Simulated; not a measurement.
# The stack of germanene under 1T-BiSCl, shifted by a third of the diagonal between two gates, part 2 of 3

How do the bands of the stack of germanene under 1T-BiSCl, shifted by a third of the diagonal follow a displacement field between two gates?

Plane-wave DFT, r2SCAN-D4, built-in PAW.

So far. Step 2 (Relaxation): The lattice constant a goes from 4.070 to 3.999 Å.

### 3. Gated layer, displacement field 0

The slab is cut off from its images along the normal. Two sheets of opposite charge stand for the gates, so the stack stays neutral in a displacement field; barriers ahead of the sheets keep electrons from leaking to them. The uncharged case sets the zero.

The cell differs from the one that the last finished run ended in (c 44.049 → 43.501 Å).

The input, input.yaml:

```yaml
crystal:
  lattice:
    - [3.9985697754, 0.0, 0.0]
    - [-1.9992848877, 3.4628630043, 0.0]
    - [0.0, 0.0, 43.5006694906]
  atoms:
    - { symbol: Ge, position: [0.6666666667, 0.3333333333, 0.419533773] }
    - { symbol: Ge, position: [0.3333333333, 0.6666666667, 0.4338786343] }
    - { symbol: Cl, position: [0.0, 0.0, 0.5066565352] }
    - { symbol: Bi, position: [0.3333333333, 0.6666666667, 0.5475911159] }
    - { symbol: S, position: [0.6666666667, 0.3333333333, 0.580466227] }
  periodic: [true, true, false]
  symmetry: { detect: true }
kpoints:
  mp_grid: { grid: [42, 42, 1] }
  band_path:
    path: [[0, 0, 0], [0.5, 0, 0], [0.33333333, 0.33333333, 0], [0, 0, 0]]
    npoints: 16
hamiltonian:
  xc: r2scan
  dispersion: d4
scf:
  occupations: { method: fermi_dirac, width: 0.02585 }
  convergence: { dr2_threshold: 1.0e-10 }
output:
  forces: true
  eigenvalues: true
  dos: { projected: true, e_range: [-3, 3], de: 0.01 }
  write_potential: true
  write_density: true
  volumetric_format: npy
  elf: true
external_charges:
  - { charge: 0, barrier: 10, axis: 3, height: 27.751, sigma: 0.25 }
  - { charge: 0, barrier: 10, axis: 3, height: 15.75, sigma: 0.25 }
```

Launch:

```sh
$ dft run input.yaml --threads 4 --pin off --max-ram 12288MiB --backend cpu --events-out ev --progress --plain --runs-dir out
```

Numbers of over 12 decimals in the logs are rounded to 6 here.

What it wrote:

```text
[...]
Crystal: 5 atoms, lattice volume = 602.332 Å³
Basis set: ecut = 500 eV, 15453 PW (Γ), exchange–correlation on 120×120×1280 points (64 copies of the dense FFT grid, shifted against one another)
Bands: 34, of which v1, the nominal top of the filled ones, is band 28 counted from 1 (27 counted from 0)
Symmetry: 6 space group operations
[...]
k-points: 169 of 1764 (time reversal used)
[...]
SCF iter   1: F=—  HF=-23007.614984 eV  |F-HF|=—  |Δ(HF+E_count)|=         —  Δρ=2.42e-3  dr2=8.20e-2  dr2_τ=1.56e-2  ethr=1.77e-3  ⟨swp⟩=18.7  Hψ=45994  notcnv=0  defer=6
[...]
SCF iter  16: F=-23007.624919 eV  HF=-23007.624919 eV  |F-HF|=6.91e-11  |Δ(HF+E_count)|=  5.46e-11  Δρ=1.88e-8  dr2=4.37e-12  dr2_τ=7.51e-14  ethr=1.00e-12  ⟨swp⟩=22.2  Hψ=46990  notcnv=0
SCF 1 converged in 16 iterations: F = -23007.624919 eV  dr2 = 4.37e-12
[...]
NSCF: frozen V_eff on 49 k-points
[...]
SCF converged after 16 iterations
Free energy (F): -23007.624919 eV
[...]
Internal energy: -23007.624301 eV  (E = F + TS)
E sigma→0 (E₀):  -23007.624610 eV
Entropy (-TS):   -0.000617 eV (-0.123 meV/atom)
Fermi energy:    -4.476849 eV
[...]
--- Forces (eV/Å), atoms and charges each counted from 1 ---
  atom   1  Ge     0.00000000     0.00000000     0.14764928
  atom   2  Ge    -0.00000000    -0.00000000     0.05540547
  atom   3  Cl     0.00000000     0.00000000     0.01410182
  atom   4  Bi     0.00000000     0.00000000    -0.03322918
  atom   5  S     -0.00000000    -0.00000000    -0.07543243
  external charge   1     0.00000000     0.00000000     0.09766087
  external charge   2     0.00000000     0.00000000    -0.20616291
  max |Σ_I F_I| component, the external charges' with the atoms': 7.07e-6 eV/Å
--- Band table (eV; the first three rows and the last of 169) ---
  k-point 0: bands = [... 24 lower, -7.6811, -7.0230, -4.9875, -4.9875, -4.5488, -3.4475, -3.0950, -3.0950, ... 2 higher]
  k-point 1: bands = [... 24 lower, -7.6803, -7.0007, -5.0971, -5.0025, -4.5210, -3.3414, -3.1002, -3.0853, ... 2 higher]
  k-point 2: bands = [... 24 lower, -7.6833, -6.9473, -5.3550, -5.0464, -4.4465, -3.1337, -3.0693, -3.0567, ... 2 higher]
  k-point 168: bands = [... 24 lower, -8.2915, -8.1341, -7.1134, -4.3037, -4.2958, -2.6154, -2.0637, -1.6472, ... 2 higher]
```

Run time: 5.1 min. Hardware: 4 threads of Arm Neoverse V2, shared host; peak memory 4.1 GiB; 20 min of CPU time.

Numbers from this step:

* energy at zero smearing: -23007.6246 eV
* potential beyond the upper barrier and gate, less the barrier, from the Fermi level: 4.502 eV

Running mean over a fixed 2.6 Å (it still follows the layers) of the planar mean; beyond a gate it holds the 10 eV model barrier. Electron's electrostatic potential energy less the Fermi level against z:

| z (Å) | electron's electrostatic potential energy less the Fermi level (eV) |
| --- | --- |
| 4 | 14.5 |
| 5 | 14.5 |
| 6 | 14.5 |
| 7 | 14.5 |
| 8 | 14.5 |
| 9 | 14.5 |
| 10 | 14.5 |
| 11 | 14.5 |
| 12 | 14.5 |
| 13 | 14.5 |
| 14 | 14.4 |
| 15 | 12.3 |
| 16 | 8.18 |
| 17 | 1.48 |
| 18 | -4.07 |
| 19 | -4.38 |
| 20 | 0.212 |
| 21 | 1.17 |
| 22 | -1.69 |
| 23 | -7.53 |
| 24 | -8.68 |
| 25 | -6.17 |
| 26 | -0.145 |
| 27 | 5.66 |
| 28 | 10.4 |
| 29 | 14.0 |
| 30 | 14.5 |
| 31 | 14.5 |
| 32 | 14.5 |
| 33 | 14.5 |
| 34 | 14.5 |
| 35 | 14.5 |
| 36 | 14.5 |
| 37 | 14.5 |
| 38 | 14.5 |
| 39 | 14.5 |

The density of states has structure finer than the step of the table below, so its rows give means over 0.1 eV, whole bins alone (the curve runs from -3 to 1.99 eV). Peaks (eV: height): -2.94: 3.09, -2.64: 8.96, -2.32: 10.2, -2.07: 5.37, 0.85: 5.61, 1.33: 6.51, 1.87: 11.3.

Table of density of states by energy, zero at the Fermi level; means over each step:

| energy (eV) | density of states (states/eV a cell) |
| --- | --- |
| -2.9 | 2.11 |
| -2.8 | 1.94 |
| -2.7 | 3.53 |
| -2.6 | 4.92 |
| -2.5 | 3.24 |
| -2.4 | 3.51 |
| -2.3 | 4.60 |
| -2.2 | 1.36 |
| -2.1 | 3.25 |
| -2.0 | 2.75 |
| -1.9 | 1.40 |
| -1.8 | 1.50 |
| -1.7 | 1.95 |
| -1.6 | 1.59 |
| -1.5 | 1.51 |
| -1.4 | 1.47 |
| -1.3 | 1.46 |
| -1.2 | 1.48 |
| -1.1 | 1.58 |
| -1.0 | 1.77 |
| -0.9 | 1.43 |
| -0.8 | 1.24 |
| -0.7 | 1.08 |
| -0.6 | 0.943 |
| -0.5 | 0.621 |
| -0.4 | 0.414 |
| -0.3 | 0.330 |
| -0.2 | 0.253 |
| -0.1 | 0.205 |
| 0.0 | 0.284 |
| 0.1 | 0.231 |
| 0.2 | 0.229 |
| 0.3 | 0.318 |
| 0.4 | 0.440 |
| 0.5 | 0.587 |
| 0.6 | 0.806 |
| 0.7 | 1.77 |
| 0.8 | 3.74 |
| 0.9 | 3.34 |
| 1.0 | 2.13 |
| 1.1 | 1.68 |
| 1.2 | 2.29 |
| 1.3 | 3.60 |
| 1.4 | 3.44 |
| 1.5 | 3.07 |
| 1.6 | 3.06 |
| 1.7 | 2.99 |
| 1.8 | 3.89 |
| 1.9 | 4.05 |

Projected DOS per atom over height of the atomic layer and energy from the Fermi level. Layers: Ge Ge Cl Bi S from below.

Ten even steps from '0' (0.00 states/eV) to '9' (1.88 states/eV), each cell a mean:
```
22193
22072
22182
22041
22051
22061
00010
00000
00000
00000
11000
22000
33000
44000
33000
33000
44000
65000
33001
22229
11538
11114
```
Columns: height of the atomic layer (Å) from 18.2 to 25.3 (not evenly spaced); rows upwards: energy from the Fermi level (eV) from -2.98 to 1.97.

Electronic bands along the path, in eV, zero at the Fermi level:

| point | band 25 | band 26 | band 27 | band 28 | band 29 | band 30 | band 31 | band 32 |
| --- | --- | --- | --- | --- | --- | --- | --- | --- |
| Γ | -3.20 | -2.55 | -0.51 | -0.51 | -0.07 | 1.03 | 1.38 | 1.38 |
| halfway | -3.56 | -2.46 | -2.05 | -1.51 | 0.78 | 2.06 | 2.07 | 2.19 |
| M | -3.72 | -3.07 | -2.17 | -1.02 | 0.69 | 1.19 | 1.97 | 2.43 |
| halfway | -3.69 | -3.27 | -2.74 | -0.60 | 0.81 | 1.61 | 2.18 | 2.78 |
| K | -3.81 | -3.66 | -2.64 | 0.17 | 0.18 | 1.86 | 2.41 | 2.83 |
| halfway | -3.70 | -2.40 | -2.22 | -1.83 | 1.37 | 1.65 | 2.34 | 2.60 |
| Γ | -3.20 | -2.55 | -0.51 | -0.51 | -0.07 | 1.03 | 1.38 | 1.38 |

Force by atom:

| atom | x (eV/Å) | y (eV/Å) | z (eV/Å) | size |
| --- | --- | --- | --- | --- |
| Ge1 | 0.000 | 0.000 | 0.148 | 0.148 |
| Ge2 | 0.000 | 0.000 | 0.055 | 0.055 |
| Cl3 | 0.000 | 0.000 | 0.014 | 0.014 |
| Bi4 | 0.000 | 0.000 | -0.033 | 0.033 |
| S5 | 0.000 | 0.000 | -0.075 | 0.075 |

Valence density in the ca plane at fractional y = 0.333, with atoms of Ge and S within 0.2 Å of it. It is the smooth field of the valence electrons, not physical close to the nuclei.

Ten steps, logarithmic in the rise over the least value, from '0' (0 e/Å³) to '9' (32 e/Å³), each cell a mean:
```
00011111000000000000011111100000000000000000
00013431000000000000012332210000000000000000
00137962100000000000012223210000000000000000
00138972100000000000012213210000000000000000
00124531000000000000012333210000000000000000
00011211000000000000011221100000000000000000
00001111000000000000111100000000000000000000
00000111000000111111110000000000000000000000
00000011000000111111110000000000000000000000
00000111000000011001111000000000000000000000
```
Columns run along c (16.0 Å, from fractional 0.38 to 0.75 of the cell), rows up along a (4.0 Å). Atoms in or near the plane, at fractional coordinates: Ge at (0.42, 0.67), S at (0.58, 0.67).

Electrostatic potential energy in the ca plane at fractional y = 0.333, with atoms of Ge and S within 0.2 Å of it. With pseudopotentials it is smooth inside the atoms' cores, unlike the true potential.

Ten even steps from '0' (-38 eV) to '9' (10 eV), each cell a mean:
```
99987777655677777777777666665677778899999999
99987775211367777777777776521146778899999999
99987763000157777777777776400016778899999999
99987763000157777777777776300015778899999999
99987775100367777777777776520036778899999999
99987776545677777777777666665567778899999999
99987777766677777777776656667777778899999999
99987777776667777777766555567777778899999999
99987777776667777777666555567777778899999999
99987777776677777777776655667777778899999999
```
Columns run along c (16.0 Å, from fractional 0.34 to 0.71 of the cell; values clipped at the 3rd and 97th percentile), rows up along a (4.0 Å). Atoms in or near the plane, at fractional coordinates: Ge at (0.42, 0.67), S at (0.58, 0.67).

ELF in the ca plane at fractional y = 0.333, with atoms of Ge and S within 0.2 Å of it. It is the smooth field of the valence electrons, not physical close to the nuclei.

Ten even steps from '0' (0.00) to '9' (0.91), each cell a mean:
```
35666566542001333101236888874200000000000000
57653234431000000001368889997410000000000000
67641013331000000001478417998520000000000000
67630002331000000001578406998520000000000000
57653234431000000001378879997410000000000000
35665556542001232101247899875200000000000000
13456666642003665212223455531000000000000000
01123445552015776323332111000000000000000000
00123445552015776323332110000000000000000000
12455666642003665212223455421000000000000000
```
Columns run along c (16.0 Å, from fractional 0.38 to 0.75 of the cell), rows up along a (4.0 Å). Atoms in or near the plane, at fractional coordinates: Ge at (0.42, 0.67), S at (0.58, 0.67).

There is no gap.

### 4. Gated layer, displacement field 1.81 V/nm

Edit input.yaml of step 3 so:

```diff
@@ -27,3 +27,2 @@
   eigenvalues: true
-  dos: { projected: true, e_range: [-3, 3], de: 0.01 }
   write_potential: true
@@ -31,5 +30,6 @@
   volumetric_format: npy
-  elf: true
 external_charges:
   - { charge: 0, barrier: 10, axis: 3, height: 27.751, sigma: 0.25 }
+  - { charge: -0.013846, axis: 3, height: 29.251, sigma: 0.33 }
   - { charge: 0, barrier: 10, axis: 3, height: 15.75, sigma: 0.25 }
+  - { charge: 0.013846, axis: 3, height: 14.25, sigma: 0.33 }
```

What it wrote:

```text
[...]
Crystal: 5 atoms, lattice volume = 602.332 Å³
Basis set: ecut = 500 eV, 15453 PW (Γ), exchange–correlation on 120×120×1280 points (64 copies of the dense FFT grid, shifted against one another)
Bands: 34, of which v1, the nominal top of the filled ones, is band 28 counted from 1 (27 counted from 0)
Symmetry: 6 space group operations
[...]
k-points: 169 of 1764 (time reversal used)
[...]
SCF iter   1: F=—  HF=-23007.676175 eV  |F-HF|=—  |Δ(HF+E_count)|=         —  Δρ=3.15e-3  dr2=5.75e-1  dr2_τ=1.62e-2  ethr=1.77e-3  ⟨swp⟩=19.2  Hψ=48468  notcnv=0  defer=18
[...]
SCF iter  14: F=-23007.616435 eV  HF=-23007.616435 eV  |F-HF|=5.09e-10  |Δ(HF+E_count)|=  1.86e-10  Δρ=3.15e-8  dr2=1.51e-11  dr2_τ=2.81e-13  ethr=1.00e-12  ⟨swp⟩=9.2  Hψ=38595  notcnv=0
SCF 1 converged in 14 iterations: F = -23007.616435 eV  dr2 = 1.51e-11
[...]
SCF converged after 14 iterations
Free energy (F): -23007.616435 eV
[...]
Internal energy: -23007.616038 eV  (E = F + TS)
E sigma→0 (E₀):  -23007.616236 eV
Entropy (-TS):   -0.000396 eV (-0.079 meV/atom)
Fermi energy:    -4.517208 eV
[...]
--- Forces (eV/Å), atoms and charges each counted from 1 ---
  atom   1  Ge     0.00000000     0.00000000     0.15350792
  atom   2  Ge     0.00000000    -0.00000000     0.06115543
  atom   3  Cl    -0.00000000     0.00000000    -0.02157381
  atom   4  Bi     0.00000000     0.00000000     0.01833566
  atom   5  S     -0.00000000    -0.00000000    -0.08777216
  external charge   1     0.00000000     0.00000000     0.09303645
  external charge   2     0.00000000     0.00000000    -0.00125339
  external charge   3     0.00000000     0.00000000    -0.21669151
  external charge   4     0.00000000     0.00000000     0.00124980
  max |Σ_I F_I| component, the external charges' with the atoms': 5.61e-6 eV/Å
--- Band table (eV; the first three rows and the last of 169) ---
  k-point 0: bands = [... 24 lower, -7.7573, -6.9866, -5.0802, -5.0802, -4.5356, -3.5428, -3.0767, -3.0767, ... 2 higher]
  k-point 1: bands = [... 24 lower, -7.7491, -6.9650, -5.1898, -5.0952, -4.5080, -3.4363, -3.0824, -3.0671, ... 2 higher]
  k-point 2: bands = [... 24 lower, -7.7496, -6.9128, -5.4481, -5.1390, -4.4329, -3.1891, -3.0906, -3.0385, ... 2 higher]
  k-point 168: bands = [... 24 lower, -8.3400, -8.1057, -7.0963, -4.4112, -4.3892, -2.5911, -2.0423, -1.6281, ... 2 higher]
```

Run time: 5.2 min. Hardware: 4 threads; peak memory 4.1 GiB; 21 min of CPU time.

Numbers from this step:

```
energy at zero smearing                                                             : -23007.6162 eV
potential beyond the upper barrier and gate, less the barrier, from the Fermi level : 5.141 eV
```

The electronic bands at the labelled points (eV, zero at the Fermi level):

| point | band 25 | band 26 | band 27 | band 28 | band 29 | band 30 | band 31 | band 32 |
| --- | --- | --- | --- | --- | --- | --- | --- | --- |
| Γ | -3.24 | -2.47 | -0.56 | -0.56 | -0.02 | 0.97 | 1.44 | 1.44 |
| halfway | -3.50 | -2.39 | -2.10 | -1.56 | 0.84 | 2.08 | 2.13 | 2.18 |
| M | -3.67 | -3.01 | -2.22 | -1.08 | 0.70 | 1.18 | 1.92 | 2.49 |
| halfway | -3.63 | -3.32 | -2.68 | -0.65 | 0.76 | 1.67 | 2.24 | 2.84 |
| K | -3.82 | -3.59 | -2.58 | 0.11 | 0.13 | 1.93 | 2.47 | 2.89 |
| halfway | -3.64 | -2.37 | -2.24 | -1.89 | 1.43 | 1.71 | 2.40 | 2.54 |
| Γ | -3.24 | -2.47 | -0.56 | -0.56 | -0.02 | 0.97 | 1.44 | 1.44 |

Force by atom:

| atom | x (eV/Å) | y (eV/Å) | z (eV/Å) | size |
| --- | --- | --- | --- | --- |
| Ge1 | 0.000 | 0.000 | 0.154 | 0.154 |
| Ge2 | 0.000 | 0.000 | 0.061 | 0.061 |
| Cl3 | 0.000 | 0.000 | -0.022 | 0.022 |
| Bi4 | 0.000 | 0.000 | 0.018 | 0.018 |
| S5 | 0.000 | 0.000 | -0.088 | 0.088 |

There is no gap.

Of the bands kept, 2 cross the Fermi level on this path.

### 5. Gated layer, displacement field -1.81 V/nm

Edit input.yaml of step 4 so:

```diff
@@ -32,4 +32,4 @@
   - { charge: 0, barrier: 10, axis: 3, height: 27.751, sigma: 0.25 }
-  - { charge: -0.013846, axis: 3, height: 29.251, sigma: 0.33 }
+  - { charge: 0.013846, axis: 3, height: 29.251, sigma: 0.33 }
   - { charge: 0, barrier: 10, axis: 3, height: 15.75, sigma: 0.25 }
-  - { charge: 0.013846, axis: 3, height: 14.25, sigma: 0.33 }
+  - { charge: -0.013846, axis: 3, height: 14.25, sigma: 0.33 }
```

What it wrote:

```text
[...]
Crystal: 5 atoms, lattice volume = 602.332 Å³
Basis set: ecut = 500 eV, 15453 PW (Γ), exchange–correlation on 120×120×1280 points (64 copies of the dense FFT grid, shifted against one another)
Bands: 34, of which v1, the nominal top of the filled ones, is band 28 counted from 1 (27 counted from 0)
Symmetry: 6 space group operations
[...]
k-points: 169 of 1764 (time reversal used)
[...]
--- Band table (eV; the first three rows and the last of 169) ---
  k-point 0: bands = [... 24 lower, -7.6101, -7.0561, -4.8997, -4.8997, -4.5621, -3.3570, -3.1131, -3.1131, ... 2 higher]
  k-point 1: bands = [... 24 lower, -7.6107, -7.0335, -5.0094, -4.9147, -4.5342, -3.2519, -3.1175, -3.1034, ... 2 higher]
  k-point 2: bands = [... 24 lower, -7.6150, -6.9794, -5.2669, -4.9585, -4.4600, -3.1410, -3.0749, -2.9900, ... 2 higher]
  k-point 168: bands = [... 24 lower, -8.2352, -8.1624, -7.1307, -4.2070, -4.2008, -2.6399, -2.0851, -1.6663, ... 2 higher]
[key lines of the parts left out:]
SCF converged after 11 iterations
Free energy (F): -23007.617833 eV
Fermi energy:    -4.446042 eV
```

Elapsed: 4.6 min, on 4 threads; peak memory 4.1 GiB.

Electronic bands along the path, in eV, zero at the Fermi level:

| point | band 25 | band 26 | band 27 | band 28 | band 29 | band 30 | band 31 | band 32 |
| --- | --- | --- | --- | --- | --- | --- | --- | --- |
| Γ | -3.16 | -2.61 | -0.45 | -0.45 | -0.12 | 1.09 | 1.33 | 1.33 |
| halfway | -3.61 | -2.51 | -1.99 | -1.45 | 0.73 | 2.02 | 2.03 | 2.24 |
| M | -3.77 | -3.13 | -2.11 | -0.95 | 0.67 | 1.22 | 2.02 | 2.37 |
| halfway | -3.75 | -3.22 | -2.79 | -0.53 | 0.87 | 1.56 | 2.13 | 2.73 |
| K | -3.79 | -3.72 | -2.68 | 0.24 | 0.25 | 1.81 | 2.36 | 2.78 |
| halfway | -3.75 | -2.44 | -2.17 | -1.77 | 1.32 | 1.60 | 2.29 | 2.66 |
| Γ | -3.16 | -2.61 | -0.45 | -0.45 | -0.12 | 1.09 | 1.33 | 1.33 |

There is no gap.

Of the bands kept, 2 cross the Fermi level on this path.

### 6. Gated layer, displacement field 3.62 V/nm

Edit input.yaml of step 5 so:

```diff
@@ -32,4 +32,4 @@
   - { charge: 0, barrier: 10, axis: 3, height: 27.751, sigma: 0.25 }
-  - { charge: 0.013846, axis: 3, height: 29.251, sigma: 0.33 }
+  - { charge: -0.027693, axis: 3, height: 29.251, sigma: 0.33 }
   - { charge: 0, barrier: 10, axis: 3, height: 15.75, sigma: 0.25 }
-  - { charge: -0.013846, axis: 3, height: 14.25, sigma: 0.33 }
+  - { charge: 0.027693, axis: 3, height: 14.25, sigma: 0.33 }
```

What it wrote:

```text
[...]
Crystal: 5 atoms, lattice volume = 602.332 Å³
Basis set: ecut = 500 eV, 15453 PW (Γ), exchange–correlation on 120×120×1280 points (64 copies of the dense FFT grid, shifted against one another)
Bands: 34, of which v1, the nominal top of the filled ones, is band 28 counted from 1 (27 counted from 0)
Symmetry: 6 space group operations
[...]
k-points: 169 of 1764 (time reversal used)
[...]
--- Band table (eV; the first three rows and the last of 169) ---
  k-point 0: bands = [... 24 lower, -7.7442, -6.9246, -5.2030, -5.2030, -4.5003, -3.6672, -3.0335, -3.0335, ... 2 higher]
  k-point 1: bands = [... 24 lower, -7.7475, -6.9037, -5.3125, -5.2180, -4.4725, -3.5605, -3.0395, -3.0238, ... 2 higher]
  k-point 2: bands = [... 24 lower, -7.7575, -6.8532, -5.5709, -5.2619, -4.3968, -3.3080, -3.0532, -2.9952, ... 2 higher]
  k-point 168: bands = [... 24 lower, -8.3741, -8.0547, -7.0573, -4.5464, -4.5081, -2.5442, -1.9980, -1.5846, ... 2 higher]
[key lines of the parts left out:]
SCF converged after 14 iterations
Free energy (F): -23007.591950 eV
Fermi energy:    -4.543949 eV
```

Elapsed: 5.3 min, on 4 threads; peak memory 4.1 GiB.

The electronic bands at the labelled points (eV, zero at the Fermi level of the run, which the smearing sets inside the gap):

| point | band 25 | band 26 | band 27 | band 28 | band 29 | band 30 | band 31 | band 32 |
| --- | --- | --- | --- | --- | --- | --- | --- | --- |
| Γ | -3.20 | -2.38 | -0.66 | -0.66 | 0.04 | 0.88 | 1.51 | 1.51 |
| halfway | -3.44 | -2.33 | -2.18 | -1.66 | 0.90 | 2.00 | 2.20 | 2.22 |
| M | -3.61 | -2.93 | -2.32 | -1.18 | 0.67 | 1.17 | 1.83 | 2.56 |
| halfway | -3.57 | -3.40 | -2.62 | -0.75 | 0.66 | 1.73 | 2.31 | 2.91 |
| K | -3.83 | -3.51 | -2.51 | 0.00 | 0.04 | 2.00 | 2.55 | 2.96 |
| halfway | -3.57 | -2.42 | -2.21 | -1.99 | 1.50 | 1.78 | 2.43 | 2.49 |
| Γ | -3.20 | -2.38 | -0.66 | -0.66 | 0.04 | 0.88 | 1.51 | 1.51 |

The gap, the smaller of path and mesh, is 0.038 eV.

### 7. Gated layer, displacement field -3.62 V/nm

Edit input.yaml of step 6 so:

```diff
@@ -27,2 +27,3 @@
   eigenvalues: true
+  dos: { projected: true, e_range: [-3, 3], de: 0.01 }
   write_potential: true
@@ -30,6 +31,7 @@
   volumetric_format: npy
+  elf: true
 external_charges:
   - { charge: 0, barrier: 10, axis: 3, height: 27.751, sigma: 0.25 }
-  - { charge: -0.027693, axis: 3, height: 29.251, sigma: 0.33 }
+  - { charge: 0.027693, axis: 3, height: 29.251, sigma: 0.33 }
   - { charge: 0, barrier: 10, axis: 3, height: 15.75, sigma: 0.25 }
-  - { charge: 0.027693, axis: 3, height: 14.25, sigma: 0.33 }
+  - { charge: -0.027693, axis: 3, height: 14.25, sigma: 0.33 }
```

What it wrote:

```text
[...]
Crystal: 5 atoms, lattice volume = 602.332 Å³
Basis set: ecut = 500 eV, 15453 PW (Γ), exchange–correlation on 120×120×1280 points (64 copies of the dense FFT grid, shifted against one another)
Bands: 34, of which v1, the nominal top of the filled ones, is band 28 counted from 1 (27 counted from 0)
Symmetry: 6 space group operations
[...]
k-points: 169 of 1764 (time reversal used)
[...]
--- Band table (eV; the first three rows and the last of 169) ---
  k-point 0: bands = [... 24 lower, -7.5491, -7.0796, -4.8227, -4.8227, -4.5703, -3.2769, -3.1252, -3.1252, ... 2 higher]
  k-point 1: bands = [... 24 lower, -7.5495, -7.0570, -4.9327, -4.8377, -4.5420, -3.1760, -3.1257, -3.1155, ... 2 higher]
  k-point 2: bands = [... 24 lower, -7.5529, -7.0032, -5.1895, -4.8815, -4.4682, -3.1513, -3.0870, -2.9126, ... 2 higher]
  k-point 168: bands = [... 24 lower, -8.1853, -8.1779, -7.1429, -4.1276, -4.1079, -2.6593, -2.1013, -1.6796, ... 2 higher]
[key lines of the parts left out:]
SCF converged after 14 iterations
Free energy (F): -23007.595264 eV
Fermi energy:    -4.407337 eV
```

The job ended after 5.4 min (4 threads; peak memory 4.1 GiB; 21 min of CPU time).

There is no gap.

(Continued in part 3 of 3.)

[Logs are printed without paths, hosts, clocks, repeated set-up lines and the standing remarks that a program may print on its own settings, such as how far it seeks lower states.]

[Hosts, paths, dates, database ids (printed as entryN), source tags and the programs' standing remarks are cut or masked in the printed files.]

[Maps of the electrostatic potential energy from the program leave out the sawtooth potential of an applied field or a dipole correction, so their vacuum need not be flat; planar profiles and work functions include it.]
